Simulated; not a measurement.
Rows from a G0W0 calculation on MoS2 (2H monolayer) (G0W0 on PBEsol, plane waves, PAW; 6×6×1 mesh, 92 empty bands, screening to 30 eV), in eV. Spin-orbit coupling is left out.

| row | Σx | Σc | Vxc | Z |
| --- | --- | --- | --- | --- |
| A | -12.53 | -3.88 | -17.68 | 0.74 |
| B | -16.07 | -3.20 | -20.68 | 0.73 |
| C | -13.33 | -3.20 | -17.70 | 0.74 |
| D | -14.88 | -3.73 | -19.95 | 0.73 |
| E | -19.32 | 1.07 | -18.87 | 0.74 |
| F | -19.87 | 1.82 | -18.57 | 0.73 |

**Question.** Which rows are filled states and which are empty ones, and how can one tell?

Filled: E and F. Empty: A, B, C and D. The sign of Σc tells: for a filled state bare exchange, which holds its interaction with itself, lies below Vxc (Σx − Vxc is -0.4 eV or lower here) and screening gives part back as a positive Σc. For an empty state Σx lies above Vxc (+4.4 eV or more) and the Coulomb hole leaves Σc negative.

Measured cost: 15 s on 4 threads of Arm Neoverse V1, shared host (G0W0, PBEsol, MoS2, 3 atoms, k-mesh 6×6×1, cutoff 420 eV, 92 empty bands, screening cutoff 30 eV, contour deformation).

[Runs of the session that timed out or met a known fault of the program may be left out.]

[Cells called generated may have been cut or substituted from an entry of the Crystallography Open Database or the Materials Project.]

[Hosts, paths, dates, database ids (printed as entryN), source tags and the programs' standing remarks are cut or masked in the printed files.]
